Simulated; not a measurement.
# Metal on semiconductor: SiC/GaN/Hf, part 2 of 5

Is SiC/GaN/Hf a contact for electrons or for holes? The semiconductor is SiC zinc blende(111), undoped, with its far face capped by hydrogen, and the metal is Hf hcp(0001), with GaN zinc blende(111) between them (whole bilayers). After relaxation the nearest pair at the metal is Hf–Ga at 3.10 Å, at a slant. The common net has a side of 3.097 Å, which strains the semiconductor by +0.0 %, the layer between by -3.7 % and the metal by -3.2 %, against typed lattice constants near PBE's. The first steps treat the bulk crystals alone.

PBE DFT, plane waves, PAW files (the session's first sound run).

So far. Step 2 (The strained electrode, 6 atoms, electrode SiC zinc …): Little changed from the start: no atom moved by 0.005 Å and no cell edge by 0.1 %.

## Step 4: Relaxation

System of this step: SiC/GaN/Hf. The cell holds 18 atoms: 3 C, 3 Si, 3 N, 3 Ga, 5 Hf and 1 H. Its edges and angles: a = 3.097 Å, b = 3.097 Å, c = 42.387 Å, α = 90.0°, β = 90.0°, γ = 120.0°. Vacuum lies along c.

The bonds at the contact set its dipole, and with it the barrier heights, so the interface is relaxed first in a short slab. The dipole correction removes the field between the unlike outer faces.

Contents of input.yaml:

```yaml
crystal:
  lattice:
    - [3.097, 0.0, 0.0]
    - [-1.5485, 2.6820806755, 0.0]
    - [0.0, 0.0, 42.3866654863]
  atoms:
    - { symbol: C, position: [0.0, 0.0, 0.1887386023] }
    - { symbol: Si, position: [0.33333333, 0.66666667, 0.2036540665] }
    - { symbol: C, position: [0.33333333, 0.66666667, 0.2484004591] }
    - { symbol: Si, position: [0.66666667, 0.33333333, 0.2633159233] }
    - { symbol: C, position: [0.66666667, 0.33333333, 0.3080623159] }
    - { symbol: Si, position: [0.0, 0.0, 0.3229777801] }
    - { symbol: "N", position: [0.0, 0.0, 0.3670954284] }
    - { symbol: Ga, position: [0.33333333, 0.66666667, 0.3829950124] }
    - { symbol: "N", position: [0.33333333, 0.66666667, 0.4306937644] }
    - { symbol: Ga, position: [0.66666667, 0.33333333, 0.4465933484] }
    - { symbol: "N", position: [0.66666667, 0.33333333, 0.4942921004] }
    - { symbol: Ga, position: [0.0, 0.0, 0.5101916844] }
    - { symbol: Hf, position: [0.33333333, 0.66666667, 0.56761011] }
    - { symbol: Hf, position: [0.0, 0.0, 0.628522932] }
    - { symbol: Hf, position: [0.33333333, 0.66666667, 0.6894357539] }
    - { symbol: Hf, position: [0.0, 0.0, 0.7503485758] }
    - { symbol: Hf, position: [0.33333333, 0.66666667, 0.8112613977] }
    - { symbol: H, position: [0.0, 0.0, 0.1627870445] }
kpoints:
  mp_grid: { grid: [8, 8, 1] }
scf:
  occupations: { method: fermi_dirac, width: 0.1 }
  max_iter: 150
hamiltonian:
  xc: pbe
efield:
  axis: 3
  dipole_correction: true
relax:
  f_tol: 0.04
  max_steps: 60
output:
  forces: true
```

Command:

```console
$ dft run input.yaml --threads 4 --pin off --max-ram 12288MiB --backend cpu --events-out ev --progress --plain --runs-dir out
```

Numbers of over 12 decimals in the logs are rounded to 6 here.

Log:

```text
[...]
Crystal: 18 atoms, lattice volume = 352.081 Å³
Basis set: ecut = 420 eV, 6861 PW (Γ), exchange–correlation on 48×48×576 points (8 copies of the dense FFT grid, shifted against one another)
Bands: 126, of which v1, the nominal top of the filled ones, is band 105 counted from 1 (104 counted from 0)
Symmetry: 6 space group operations
[...]
k-points: 10 of 64 (time reversal used)
[...]
SCF iter   1: F=—  HF=-93786.712205 eV  |F-HF|=—  |Δ(HF+E_count)|=         —  Δρ=9.85e-3  dr2=2.73e1  ethr=1.77e-3  p=-0.047 e·Å  D=-2.43e-2 V/Å  ΔV_dip=1.03 eV  dr2_dipole=1.10e1  V_vac-E_F(+/−)=4.49/3.46 eV  ⟨swp⟩=7.0  Hψ=5185  notcnv=0  defer=32
efield: sawtooth ramp at fractional position 0.9370 (placed from the atoms, in the widest stretch of the axis that holds none; the zero of the levels goes with the place), width 0.1000; the density the first Hamiltonian is built on has a dipole p = -0.047 e·Å; the dipole correction subtracts the counter field D = -2.43e-2 V/Å, which shifts the + side's vacuum level by +1.03 eV against the − side's; the planar-averaged density in the ramp window peaks in size at 2.0e-4 e/Å³
[...]
SCF iter   2: F=—  HF=-93806.345574 eV  |F-HF|=—  |Δ(HF+E_count)|=    1.96e1  Δρ=7.69e-2  dr2=5.54e3  ethr=1.77e-3  p=-0.320 e·Å  D=-1.64e-1 V/Å  ΔV_dip=6.97 eV  dr2_dipole=6.80e3  V_vac-E_F(+/−)=5.73/-1.24 eV  ⟨swp⟩=9.1  Hψ=3411  notcnv=0  defer=66  recentre
[...]
SCF iter  18: F=-93786.166855 eV  HF=-93786.166866 eV  |F-HF|=1.08e-5  |Δ(HF+E_count)|=   1.88e-6  Δρ=1.40e-5  dr2=6.63e-6  ethr=1.91e-8  p=-0.106 e·Å  D=-5.46e-2 V/Å  ΔV_dip=2.31 eV  dr2_dipole=4.87e-6  V_vac-E_F(+/−)=4.43/2.12 eV  ⟨swp⟩=3.9  Hψ=4223  notcnv=0
WARN: efield: at this solve's end the planar-averaged density reaches 9.02e-5 e/Å³ inside the ramp window [0.9134, 0.0606] (bound 1e-5 e/Å³), and -1.26e-5 e/Å³ on another of its planes; the window's nearer edge stands 4.33 Å from this solve's nearest atom along the axis. Its work functions, free energy, forces, stress, dipole, levels and responses can be off, and this figure does not tell by how much. A short vacuum, a low `basis.ecutwfc` or `basis.ecutrho_ratio` and negative occupations (`scf.occupations.method`) can put density there. See the manual's quickstart, § The vacuum guard
SCF 1 converged in 18 iterations: F = -93786.166855 eV  dr2 = 6.63e-6
[...]
relax step   1: F+E_penalty+E_count = -93786.16685487 eV  Δ(F+E_penalty+E_count) = +0.000e0 eV  max|allowed force component| = 2.434e0 eV/Å  Δτ_max = 0.0000 Å  (18 SCF iters, dr2 threshold 4.00e-5 eV, accepted)
[...]
SCF iter   1: F=—  HF=-93786.670239 eV  |F-HF|=—  |Δ(HF+E_count)|=         —  Δρ=9.40e-3  dr2=1.61e0  ethr=7.53e-4  p=-0.106 e·Å  D=-5.46e-2 V/Å  ΔV_dip=2.31 eV  dr2_dipole=7.54e-3  V_vac-E_F(+/−)=4.48/2.17 eV  ⟨swp⟩=1.1  Hψ=4144  notcnv=0  defer=30
efield: sawtooth ramp at fractional position 0.9370 (handed on by an earlier solve), width 0.1000; the density the first Hamiltonian is built on has a dipole p = -0.106 e·Å; the dipole correction subtracts the counter field D = -5.46e-2 V/Å, which shifts the + side's vacuum level by +2.31 eV against the − side's; the planar-averaged density in the ramp window peaks in size at 6.8e-5 e/Å³
[...]
SCF iter   2: F=—  HF=-93786.604270 eV  |F-HF|=—  |Δ(HF+E_count)|=   6.60e-2  Δρ=7.17e-3  dr2=8.34e-1  ethr=7.53e-4  p=-0.143 e·Å  D=-7.33e-2 V/Å  ΔV_dip=3.11 eV  dr2_dipole=7.19e-3  V_vac-E_F(+/−)=4.34/1.24 eV  ⟨swp⟩=4.2  Hψ=3039  notcnv=0  defer=33
[...]
SCF iter   7: F=-93786.478028 eV  HF=-93786.478028 eV  |F-HF|=1.82e-7  |Δ(HF+E_count)|=   1.97e-5  Δρ=4.67e-5  dr2=9.36e-6  ethr=2.33e-8  p=-0.112 e·Å  D=-5.78e-2 V/Å  ΔV_dip=2.45 eV  dr2_dipole=1.11e-7  V_vac-E_F(+/−)=4.41/1.96 eV  ⟨swp⟩=4.4  Hψ=4182  notcnv=0
[...]
SCF 2 converged in 7 iterations: F = -93786.478028 eV  dr2 = 9.36e-6
relax step   2: F+E_penalty+E_count = -93786.47802825 eV  Δ(F+E_penalty+E_count) = -3.112e-1 eV  max|allowed force component| = 1.261e0 eV/Å  Δτ_max = 0.1949 Å  (7 SCF iters, dr2 threshold 1.00e-4 eV, accepted)
[...]
SCF iter   7: F=-93786.667972 eV  HF=-93786.667972 eV  |F-HF|=7.04e-7  |Δ(HF+E_count)|=   6.29e-7  Δρ=4.05e-5  dr2=1.08e-5  ethr=3.10e-8  p=-0.113 e·Å  D=-5.83e-2 V/Å  ΔV_dip=2.47 eV  dr2_dipole=4.02e-7  V_vac-E_F(+/−)=4.44/1.97 eV  ⟨swp⟩=4.0  Hψ=3679  notcnv=0
[...]
SCF 3 converged in 7 iterations: F = -93786.667972 eV  dr2 = 1.08e-5
relax step   3: F+E_penalty+E_count = -93786.66797155 eV  Δ(F+E_penalty+E_count) = -1.899e-1 eV  max|allowed force component| = 7.530e-1 eV/Å  Δτ_max = 0.1119 Å  (7 SCF iters, dr2 threshold 9.94e-5 eV, accepted)
[...]
relax step   4: F+E_penalty+E_count = -93786.66575113 eV  Δ(F+E_penalty+E_count) = +2.220e-3 eV  max|allowed force component| = 8.231e-1 eV/Å  Δτ_max = 0.0896 Å  (6 SCF iters, dr2 threshold 1.00e-4 eV, rejected (line search))
[...]
relax step   5: F+E_penalty+E_count = -93786.69516484 eV  Δ(F+E_penalty+E_count) = -2.719e-2 eV  max|allowed force component| = 7.060e-2 eV/Å  Δτ_max = 0.0300 Å  (9 SCF iters, accepted)
SCF iter   1: F=—  HF=-93786.695491 eV  |F-HF|=—  |Δ(HF+E_count)|=         —  Δρ=4.63e-4  dr2=1.94e-3  ethr=7.14e-6  p=-0.110 e·Å  D=-5.63e-2 V/Å  ΔV_dip=2.39 eV  dr2_dipole=6.38e-4  V_vac-E_F(+/−)=4.43/2.04 eV  ⟨swp⟩=2.1  Hψ=2539  notcnv=0  defer=42
[...]
SCF iter   7: F=-93786.695507 eV  HF=-93786.695507 eV  |F-HF|=1.34e-8  |Δ(HF+E_count)|=   4.12e-8  Δρ=2.17e-6  dr2=2.38e-8  ethr=4.78e-11  p=-0.110 e·Å  D=-5.65e-2 V/Å  ΔV_dip=2.39 eV  dr2_dipole=9.25e-10  V_vac-E_F(+/−)=4.43/2.04 eV  ⟨swp⟩=4.6  Hψ=4111  notcnv=0
[...]
SCF 6 converged in 7 iterations: F = -93786.695507 eV  dr2 = 2.38e-8
relax step   6: F+E_penalty+E_count = -93786.69550697 eV  Δ(F+E_penalty+E_count) = -3.421e-4 eV  max|allowed force component| = 2.053e-2 eV/Å  Δτ_max = 0.0063 Å  (7 SCF iters, accepted)
SCF converged after 7 iterations
Free energy (F): -93786.695507 eV
[...]
Internal energy: -93786.522329 eV  (E = F + TS)
E sigma→0 (E₀):  -93786.608918 eV
Entropy (-TS):   -0.173178 eV (-9.621 meV/atom)
Fermi energy:    9.672968 eV
Dipole field:    D = -0.056426 V/Å  (p = -0.109790 e·Å, saw-weighted, corrected)
Work function:   Φ+ = 4.4282 eV (in doubt: plateau slope 1.6e-2 eV/Å)   Φ− = 2.0390 eV
Levels:          The Fermi level and band energies are counted from a zero that moves with the ramp; work functions are not
Vacuum region:   at the solve's end the planar-averaged density reaches 9.75e-5 e/Å³ inside the ramp window [0.9134, 0.0606] (bound 1e-5 e/Å³), and -1.14e-5 e/Å³ on another of its planes
[...]
--- Forces (eV/Å), atoms counted from 1 ---
  atom   1  C     -0.00000000     0.00000000     0.00044039
  atom   2  Si     0.00000000    -0.00000000     0.00311498
  atom   3  C     -0.00000000     0.00000000    -0.00013523
  atom   4  Si     0.00000000    -0.00000000    -0.00242548
  atom   5  C     -0.00000000     0.00000000     0.00160549
  atom   6  Si     0.00000000    -0.00000000     0.00231134
  atom   7  N     -0.00000000     0.00000000    -0.01427053
  atom   8  Ga     0.00000000    -0.00000000     0.00691409
  atom   9  N     -0.00000000     0.00000000    -0.00358122
  atom  10  Ga     0.00000000    -0.00000000    -0.00554950
  atom  11  N      0.00000000     0.00000000     0.02053164
  atom  12  Ga     0.00000000    -0.00000000    -0.01160419
  atom  13  Hf     0.00000000    -0.00000000     0.00295932
  atom  14  Hf    -0.00000000     0.00000000     0.00026625
  atom  15  Hf     0.00000000    -0.00000000    -0.00006159
  atom  16  Hf    -0.00000000     0.00000000     0.00022434
  atom  17  Hf     0.00000000    -0.00000000     0.00023175
  atom  18  H      0.00000000    -0.00000000    -0.00088057
  max |Σ_I F_I| component: 9.13e-5 eV/Å
--- Relaxed structure (6 steps of the walk, 5 accepted, 0 SCFs on fresh bases) ---
  F+E_penalty+E_count = -93786.69550697 eV   max|allowed force component| = 2.053e-2 eV/Å
  atoms:
    - { symbol: C, position: [2.967145693455448e-17, -4.694461527680093e-17, 0.189323] }
    - { symbol: Si, position: [0.333333, 0.666667, 0.203349] }
    - { symbol: C, position: [0.333333, 0.666667, 0.248118] }
    - { symbol: Si, position: [0.666667, 0.333333, 0.262835] }
    - { symbol: C, position: [0.666667, 0.333333, 0.307842] }
    - { symbol: Si, position: [2.7425259261319384e-17, -4.694461527680093e-17, 0.322084] }
    - { symbol: N, position: [2.4228136730140437e-17, -4.694461527680093e-17, 0.364097] }
    - { symbol: Ga, position: [0.333333, 0.666667, 0.382709] }
    - { symbol: N, position: [0.333333, 0.666667, 0.427423] }
    - { symbol: Ga, position: [0.666667, 0.333333, 0.445893] }
    - { symbol: N, position: [0.666667, 0.333333, 0.490805] }
    - { symbol: Ga, position: [2.953519428476633e-17, -4.694461527680093e-17, 0.510686] }
    - { symbol: Hf, position: [0.333333, 0.666667, 0.570518] }
    - { symbol: Hf, position: [3.0773055064677064e-17, -4.694461527680093e-17, 0.629832] }
    - { symbol: Hf, position: [0.333333, 0.666667, 0.691754] }
    - { symbol: Hf, position: [3.4960532642038716e-17, -4.694461527680093e-17, 0.754414] }
    - { symbol: Hf, position: [0.333333, 0.666667, 0.812065] }
    - { symbol: H, position: [2.945664904811437e-17, -4.694461527680093e-17, 0.163230] }
```

The job ended after 1.7 min (4 threads of Arm Neoverse V1, shared host; peak memory 1.3 GiB; 6.7 min of CPU time).

This run has no spin polarisation although its electron count is odd.

Relaxation path:

```
step  energy less that of the first step (eV)  largest force component (eV/Å)
   1                                   0.0000                          2.4336
   2                                  -0.3112                          1.2613
   3                                  -0.5011                          0.7530
   4                                  -0.4989                          0.8231
   5                                  -0.5283                          0.0706
   6                                  -0.5287                          0.0205
```

Relaxation step 4 was tried and not accepted.

Forces are held to the 6 operations that the run works with; a distortion that breaks them can't arise in this run.

The atoms that moved most (Å):

```
atom     dx     dy      dz  length
Hf16  0.000  0.000   0.172   0.172
 N11  0.000  0.000  -0.148   0.148
  N9  0.000  0.000  -0.139   0.139
  N7  0.000  0.000  -0.127   0.127
Hf13  0.000  0.000   0.123   0.123
Hf15  0.000  0.000   0.098   0.098
Hf14  0.000  0.000   0.055   0.055
 Si6  0.000  0.000  -0.038   0.038
```

Numbers from this step:

| Quantity | Value |
| --- | --- |
| free energy | -93786.6955 eV |
| Fermi energy | 9.673 eV |

The largest force component on a free atom ends at 0.021 eV/Å. At one or more of this run's solves the program warned of density in the dipole ramp over its bound, where dipole, forces and levels can be off.

[end of part 2 of 5]

[Logs are printed without paths, hosts, clocks, repeated set-up lines and the standing remarks that a program may print on its own settings, such as how far it seeks lower states.]

[Hosts, paths, dates, database ids (printed as entryN), source tags and the programs' standing remarks are cut or masked in the printed files.]
